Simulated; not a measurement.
## One crystal, many levels of theory: MoTe2/MoTe2 (multilayer of trigonal-prismatic sheets)

Aim: the gap of MoTe2/MoTe2 (multilayer of trigonal-prismatic sheets) at several levels of theory on one structure, with the time that each takes.

Method: density functionals, hybrids and G0W0, plane waves, PAW.

### 1. The starting structure

The cell holds 6 atoms: 2 Mo and 4 Te. Its edges and angles: a = 3.439 Å, b = 3.439 Å, c = 43.800 Å, α = 90.0°, β = 90.0°, γ = 120.0°. Regions: layer 1 (MoTe2), 3 atoms (1 Mo and 2 Te); layer 2 (MoTe2), 3 atoms (1 Mo and 2 Te). Vacuum lies along c.

The structure was relaxed with PBEsol-D3(BJ). At the settings of the band run the largest force is still 0.11 eV/Å. The runs that relaxed it are not among those shown. Spin-orbit coupling is left out unless a step names it. The default PAW set here is soft_2. Its files were made with PBE. The Coulomb interaction is cut off across the vacuum.

### 2. PBEsol on the 6×6×1 mesh

The cheap functional maps the bands first; the places of the edges decide which points the dearer methods must see.

This step: DFT, PBEsol, plane waves, PAW.

File input.yaml:

```yaml
crystal:
  lattice:
    - [3.4387698212, 0.0, 0.0]
    - [-1.7193849106, 2.9780620229, 0.0]
    - [0.0, 0.0, 43.8]
  atoms:
    - { symbol: Mo, position: [0.3333333333, 0.6666666667, 0.4238334462] }
    - { symbol: Te, position: [0.6666666667, 0.3333333333, 0.4653560059] }
    - { symbol: Te, position: [0.6666666667, 0.3333333333, 0.3824001195] }
    - { symbol: Mo, position: [0.6666666667, 0.3333333333, 0.5761665538] }
    - { symbol: Te, position: [0.3333333333, 0.6666666667, 0.6175998805] }
    - { symbol: Te, position: [0.3333333333, 0.6666666667, 0.5346439941] }
  periodic: [true, true, false]
kpoints:
  mp_grid: { grid: [6, 6, 1] }
  band_path:
    path:
      - [0, 0, 0]
      - [0.5, 0, 0]
      - [0.3333333333333, 0.3333333333333, 0]
      - [0, 0, 0]
    npoints: 10
hamiltonian:
  xc: pbesol
scf:
  occupations: { method: fermi_dirac, width: 0.02 }
  n_extra_bands: 6
output:
  eigenvalues: true
  forces: true
  stress: true
  write_density: true
  write_potential: true
  elf: true
  volumetric_format: npy
```

The run is started by

```
dft run input.yaml --threads 3 --pin off --max-ram 92160MiB --backend cuda --events-out ev --progress --plain --runs-dir out --devices 1 --max-vram 13GiB
```

Numbers of over 12 decimals in the logs are rounded to 6 here.

Log:

```text
scf.n_extra_bands = 6 over 46 filled bands (N_el = 92.0): the run solves 52 bands
GPUs: using 1 of 1 available (devices: 1).
Engine: dft, x86_64-unknown-linux-gnu
Pseudopotentials: kind: paw
Pseudopotential: Mo, paw, valence charge 14, recommended cutoff 420 eV (normal), Mo.paw
Pseudopotential: Te, paw, valence charge 16, recommended cutoff 420 eV (normal), Te.paw
Functional definition: PBEsol
  exchange = pbesol_x
  correlation = pbesol_c
device memory: the entry about to start is reckoned to put 5.9 GiB on a device that reports 34.7 GiB free (of which the cap on the GPU budget leaves the run 13.0 GiB)
GPU FFT provider: cuFFT
GPU libraries: cuBLAS 13.8.2, cuFFT 12.4.0, cuSOLVER 12.3.4
Crystal: 6 atoms, lattice volume = 448.550 Å³
Basis set: ecut = 420 eV, 8715 PW (Γ), exchange–correlation on 48×48×600 points (8 copies of the dense FFT grid, shifted against one another)
Bands: 52, of which v1, the nominal top of the filled ones, is band 46 counted from 1 (45 counted from 0)
Symmetry: 12 space group operations
Space group: P-3m1 (ITA 164), of the structure as read, at distance tolerance 7.7e-5 Å
k-points: 7 of 36
Non-local potential: Mo, projectors of the file, l = 0: 3, l = 1: 2, l = 2: 2, l = 3: 1
Non-local potential: Te, projectors of the file, l = 0: 2, l = 1: 2, l = 2: 2, l = 3: 2
PAW form: soft (Blöchl's): semilocal exchange-correlation on the pseudo side does not see the compensation charge
PAW frozen core: Mo, regenerated for the run's functional, and the local potential with it (the file was generated under x = pbe(κ = 0.804, μ = 0.219515), c = pbe(β = 0.066725))
PAW frozen core: Te, regenerated for the run's functional, and the local potential with it (the file was generated under x = pbe(κ = 0.804, μ = 0.219515), c = pbe(β = 0.066725))
PAW one-centre angular grid: Mo, 590 points (default); XC on 64 Gauss nodes
PAW one-centre angular grid: Te, 590 points (default); XC on 64 Gauss nodes
Initial density: superposition of atomic densities (neutral atoms: chi_scale 0, normalization atom), corrected by the library's trained network
Initial wavefunctions: pseudopotential atomic-orbital guess
GPU buffer pool allocated for 172800 grid points (all kernels)
GPU transforms: local potential and band sums: pruned to the plane-wave sphere, on 24×24×300
Functional: x = pbesol(κ = 0.804, μ = 0.123457), c = pbesol(β = 0.046)
SCF iter   1: F=—  HF=-37402.564171 eV  |F-HF|=—  |Δ(HF+E_count)|=         —  Δρ=3.48e-3  dr2=1.16e-1  ethr=1.77e-3  ⟨swp⟩=15.6  Hψ=2254  notcnv=0
preconditioner: auto → Resta (q_TF=auto, 2.095 Å⁻¹)  ε∞=3.5  [insulator: Δε(μ)=0.711 eV  Ē_g=6.641 eV  σ=0.020 eV  W_gap=1.00  n_scr=28 (ndim 8)  ℏωp=10.5 eV  f_vac=0.675  D(μ)=0.00/eV (n_scr^D=0)  ε∞_Penn≈3.5  vacuum switching on, ρ_ref=3.2e-3 e/Å³]
SCF iter   2: F=—  HF=-37402.568418 eV  |F-HF|=—  |Δ(HF+E_count)|=   4.25e-3  Δρ=2.16e-3  dr2=1.35e-1  ethr=1.26e-4  ⟨swp⟩=4.1  Hψ=754  notcnv=0  defer=10
SCF iter   3: F=—  HF=-37402.559792 eV  |F-HF|=—  |Δ(HF+E_count)|=   8.63e-3  Δρ=1.21e-3  dr2=6.36e-3  ethr=1.26e-4  ⟨swp⟩=3.1  Hψ=560  notcnv=0  defer=10
SCF iter   4: F=—  HF=-37402.561004 eV  |F-HF|=—  |Δ(HF+E_count)|=   1.21e-3  Δρ=2.43e-4  dr2=1.69e-4  ethr=6.91e-6  ⟨swp⟩=3.7  Hψ=750  notcnv=0  defer=10
SCF iter   5: F=—  HF=-37402.560890 eV  |F-HF|=—  |Δ(HF+E_count)|=   1.14e-4  Δρ=5.62e-5  dr2=3.48e-5  ethr=1.83e-7  ⟨swp⟩=3.6  Hψ=804  notcnv=0  defer=10
SCF iter   6: F=—  HF=-37402.561579 eV  |F-HF|=—  |Δ(HF+E_count)|=   6.90e-4  Δρ=4.97e-5  dr2=3.65e-5  ethr=3.78e-8  ⟨swp⟩=3.9  Hψ=848  notcnv=0  defer=10
SCF iter   7: F=—  HF=-37402.561576 eV  |F-HF|=—  |Δ(HF+E_count)|=   2.94e-6  Δρ=1.56e-5  dr2=2.88e-6  ethr=3.78e-8  ⟨swp⟩=2.6  Hψ=463  notcnv=0  defer=10
SCF iter   8: F=—  HF=-37402.561578 eV  |F-HF|=—  |Δ(HF+E_count)|=   1.29e-6  Δρ=5.70e-6  dr2=3.36e-7  ethr=3.14e-9  ⟨swp⟩=3.0  Hψ=570  notcnv=0  defer=10
SCF iter   9: F=-37402.561578 eV  HF=-37402.561578 eV  |F-HF|=3.32e-8  |Δ(HF+E_count)|=   2.96e-7  Δρ=1.72e-6  dr2=3.06e-8  ethr=1.09e-10  ⟨swp⟩=24.3  Hψ=3767  notcnv=0
SCF 1 converged in 9 iterations: F = -37402.561578 eV  dr2 = 3.06e-8
[...]
device memory: the entry about to start is reckoned to put 4.2 GiB on a device that reports 29.8 GiB free (of which the cap on the GPU budget leaves the run 13.0 GiB)
NSCF: frozen V_eff on 31 k-points
WARN: The output density's exchange-correlation potential varies sharply where the density is thin. Do not read a vacuum level from v_tot or v_xc, or from such a field of the output density. On a cell that repeats whose density bears no net charge and no dipole along the vacuum's axis use v_es (v_loc + v_h of the components); under efield.dipole_correction with no amplitude use v_es + v_field, which holds any externa [...]
SCF converged after 9 iterations
Free energy (F): -37402.561578 eV
Harris-Foulkes:  -37402.561578 eV  (|F-HF|=3.32e-8)
Internal energy: -37402.561578 eV  (E = F + TS)
E sigma→0 (E₀):  -37402.561578 eV
Fermi energy:    -4.227087 eV
--- Per-component energies (eV) ---
  E_band       = -2725.459530
  E_kinetic    = 1615.991773
  E_local      = -506847.759411  (includes V_loc(G=0)·N_el)
  E_nonlocal   = -938.909066
  E_hartree    = 253069.619248
  E_xc         = -862.722665
  E_vxc        = -879.512826  (∫ρ·V_xc dr)
  E_paw        = -24628.896079  (= ΣΔE_a)
  E_vpaw       = -1814.418129  (= ΣTr[D̂ρ^β])
  E_aug_tail   = -0.000620  (compensation charges beyond the density's cutoff)
  E_ewald      = 241188.197382
  E_core_change = 1.917859  (= ΣΔE_core)
  E_smearing   = -0.000000  (= −TS)
  E_closure    = 0.000000  (closes the sum)
  Σ components = -37402.561578   (vs F -37402.561578, Δ=0.00e0)
--- Forces (eV/Å), atoms counted from 1 ---
  atom   1  Mo     0.00000000    -0.00000000    -0.08273944
  atom   2  Te    -0.00000000     0.00000000    -0.04817422
  atom   3  Te    -0.00000000     0.00000000    -0.11179825
  atom   4  Mo     0.00000000     0.00000000     0.08273944
  atom   5  Te     0.00000000    -0.00000000     0.11179825
  atom   6  Te     0.00000000    -0.00000000     0.04817422
  max |Σ_I F_I| component: 1.62e-17 eV/Å
--- 2D stress c σ (N/m, compression-positive) ---
        4.482791       0.000000       0.000000
        0.000000       4.482791       0.000000
        0.000000       0.000000       0.000000
  P = ½ c Tr σ = 4.4828 N/m
--- Band table (eV; the first three rows and the last of 7) ---
  k-point 0: bands = [... 42 lower, -5.6624, -5.6298, -5.6298, -4.5862, -1.6033 (-1.6033°), -1.6033 (-1.6033°), -1.4203, -1.4203, ... 2 higher]
  k-point 1: bands = [... 42 lower, -5.9248, -5.6853, -5.6583, -5.0466, -2.7788, -2.6605, -2.4692, -2.3274, ... 2 higher]
  k-point 2: bands = [... 42 lower, -6.0459, -5.8763, -5.4414, -5.3011, -3.4854, -3.1621, -3.0710, -2.8464, ... 2 higher]
  k-point 6: bands = [... 42 lower, -6.7033, -6.7033, -5.0393, -4.8095, -3.5489, -3.5489, -3.5218, -2.7946, ... 2 higher]
  ° read free of the cell's end (the report's vacuum.weakly_bound_levels)
```

It took 18 s on 1 × NVIDIA H100 80GB HBM3 (shared by 6 runs) with 3 threads of AMD EPYC 7R13 (Zen 3), shared host; peak memory 1.1 GiB; 20 s of CPU time.

Numbers from this step:

```
filled bands                    : 46
gap                             : 0.6481 eV
valence top at                  : Γ
conduction bottom at            : k = (0.200, 0.200, 0.000)
least direct gap                : 1.261 eV
cell height                     : 43.8 Å
thickness between outer atoms   : 10.30 Å
ionisation potential (top face) : 4.586 eV
electron affinity (top face)    : 3.938 eV
```

The gap is indirect, with the least direct gap 0.61 eV higher.

### 3. PBEsol+SOC on the 6×6×1 mesh

Spin-orbit coupling can split or shift the edges; a non-collinear run measures by how much.

This step: DFT, PBEsol with spin-orbit coupling, plane waves, PAW.

input.yaml, the sections that differ from step 2:

```yaml
kpoints:
  mp_grid: { grid: [6, 6, 1] }
  band_path:
    path:
      - [0.0, 0.0, 0.0]
      - [0.5, 0.0, 0.0]
      - [0.3333333333, 0.3333333333, 0.0]
      - [0.2, 0.2, 0.0]
    npoints: 1
scf:
  occupations: { method: fermi_dirac, width: 0.02 }
  n_extra_bands: 12
magnetization:
  noncollinear: true
  spin_orbit: true
output:
  eigenvalues: true
  forces: true
  stress: true
# crystal, hamiltonian: as in step 2
```

Log:

```text
[...]
GPUs: using 1 of 1 available (devices: 1).
[...]
non-collinear run that drives no moment, with spin-orbit: no starting moment large enough to seed its density (crystal.atoms[].spin), no starting occupations that ask for one, no magnetisation constraint and no magnetic field, so the semilocal B_xc is pinned to zero
[...]
GPU FFT provider: cuFFT
GPU libraries: cuBLAS 13.8.2, cuFFT 12.4.0, cuSOLVER 12.3.4
Crystal: 6 atoms, lattice volume = 448.550 Å³
Basis set: ecut = 420 eV, 8715 PW (Γ), exchange–correlation on 48×48×600 points (8 copies of the dense FFT grid, shifted against one another)
Bands: 104, of which v1, the nominal top of the filled ones, is band 92 counted from 1 (91 counted from 0)
Symmetry: 12 space group operations + 12 with time reversal
[...]
k-points: 7 of 36
[...]
atom   4  Mo    -0.00000000     0.00000000     0.08324009
  atom   5  Te     0.00000000    -0.00000000     0.12394118
  atom   6  Te     0.00000000    -0.00000000     0.03672605
  max |Σ_I F_I| component: 2.08e-17 eV/Å
--- 2D stress c σ (N/m, compression-positive) ---
        4.577160       0.000000       0.000000
        0.000000       4.577160       0.000000
        0.000000       0.000000       0.000000
  P = ½ c Tr σ = 4.5772 N/m
--- Band table (eV; the first three rows and the last of 7) ---
  k-point 0: bands = [... 88 lower, -5.4997, -5.4997, -4.5719, -4.5719, -1.9357 (-1.9357°), -1.9357 (-1.9357°), -1.7709 (-1.7709°), -1.7709 (-1.7709°), ... 8 higher]
  k-point 1: bands = [... 88 lower, -5.5489, -5.5489, -5.0193, -5.0193, -2.8014, -2.8014, -2.6915, -2.6915, ... 8 higher]
  k-point 2: bands = [... 88 lower, -5.3928, -5.3928, -5.2645, -5.2645, -3.4627, -3.4627, -3.1616, -3.1616, ... 8 higher]
  k-point 6: bands = [... 88 lower, -5.0575, -5.0575, -4.7495, -4.7495, -3.5599, -3.5599, -3.5563, -3.5563, ... 8 higher]
  ° read free of the cell's end (the report's vacuum.weakly_bound_levels)
[key lines of the parts left out:]
SCF converged after 10 iterations
Magnetization: |M| = 0.0000 μB,  M = (+0.0000, +0.0000, +0.0000) μB
Free energy (F): -37415.448905 eV
Fermi energy:    -4.208622 eV
```

The job ended after 8.3 s (1 × NVIDIA H100 80GB HBM3 (shared by 6 runs) with 3 threads; peak memory 1.2 GiB; 13 s of CPU time).

Numbers from this step:

- gap: 0.6567 eV
- valence top at: Γ
- conduction bottom at: k = (0.200, 0.200, 0.000)
- least direct gap: 1.190 eV
- cell height: 43.8 Å
- thickness between outer atoms: 10.30 Å
- ionisation potential (top face): 4.572 eV
- electron affinity (top face): 3.915 eV

The gap stands +0.01 eV against PBEsol.

### 4. HSE06 on the 6×6×1 mesh

The screened hybrid is the usual rung above semilocal functionals: a quarter of exact exchange, cut off beyond a few ångström.

This step: DFT, HSE06, plane waves, PAW.

input.yaml, as its differences from that of step 3:

```diff
@@ -23,12 +23,7 @@
 hamiltonian:
-  xc: pbesol
+  xc: hse06
 scf:
-  occupations: { method: fermi_dirac, width: 0.02 }
-  n_extra_bands: 12
-magnetization:
-  noncollinear: true
-  spin_orbit: true
+  occupations: { method: fixed }
+  n_extra_bands: 6
 output:
   eigenvalues: true
-  forces: true
-  stress: true
```

Log:

```text
[...]
GPUs: using 1 of 1 available (devices: 1).
[...]
davidson cushion auto → on  (no smearing: the cushion is to keep the highest requested band from converging to the state above it; pin scf.eigensolver.cushion to override)
[...]
GPU FFT provider: cuFFT
GPU libraries: cuBLAS 13.8.2, cuFFT 12.4.0, cuSOLVER 12.3.4
Crystal: 6 atoms, lattice volume = 448.550 Å³
Basis set: ecut = 420 eV, 8715 PW (Γ)
[...]
k-point 0: bands = [... 42 lower, -6.0483, -6.0090, -6.0090, -4.8303, -1.2605, -1.2605, -1.0561, -1.0561, ... 2 higher]
  k-point 1: bands = [... 42 lower, -6.3454, -6.0885, -6.0438, -5.3568, -2.4864, -2.3643, -2.1377, -2.0119, ... 2 higher]
  k-point 2: bands = [... 42 lower, -6.4715, -6.2854, -5.8348, -5.6764, -3.2438, -2.8979, -2.8490, -2.6043, ... 2 higher]
  k-point 6: bands = [... 42 lower, -7.2689, -7.2689, -5.2983, -5.0510, -3.3259, -3.3259, -3.3121, -2.5009, ... 2 higher]
  the weakly bound empty levels are not read free of the cell's end (exact_exchange)
[key lines of the parts left out:]
Free energy (F): -37854.966626 eV
Fermi energy:    -4.830252 eV
```

The job ended after 45 s (1 × NVIDIA H100 80GB HBM3 (shared by 6 runs) with 3 threads; peak memory 2 GiB).

Numbers from this step:

```
gap                             : 1.051 eV
valence top at                  : Γ
conduction bottom at            : k = (0.200, 0.200, 0.000)
least direct gap                : 1.725 eV
ionisation potential (top face) : 4.830 eV
electron affinity (top face)    : 3.779 eV
```

The gap stands +0.40 eV against PBEsol.

(Part 1 of 2 ends here.)

[Paths, hosts, dates, memory and timing lines, banners, echoed tables and standing remarks are left out of the program output.]

[Logs are printed without paths, hosts, clocks, repeated set-up lines and the standing remarks that a program may print on its own settings, such as how far it seeks lower states.]

[Runs of the session that timed out or met a known fault of the program may be left out.]

[Cells called generated may have been cut or substituted from an entry of the Crystallography Open Database or the Materials Project.]

[Hosts, paths, dates, database ids (printed as entryN), source tags and the programs' standing remarks are cut or masked in the printed files.]
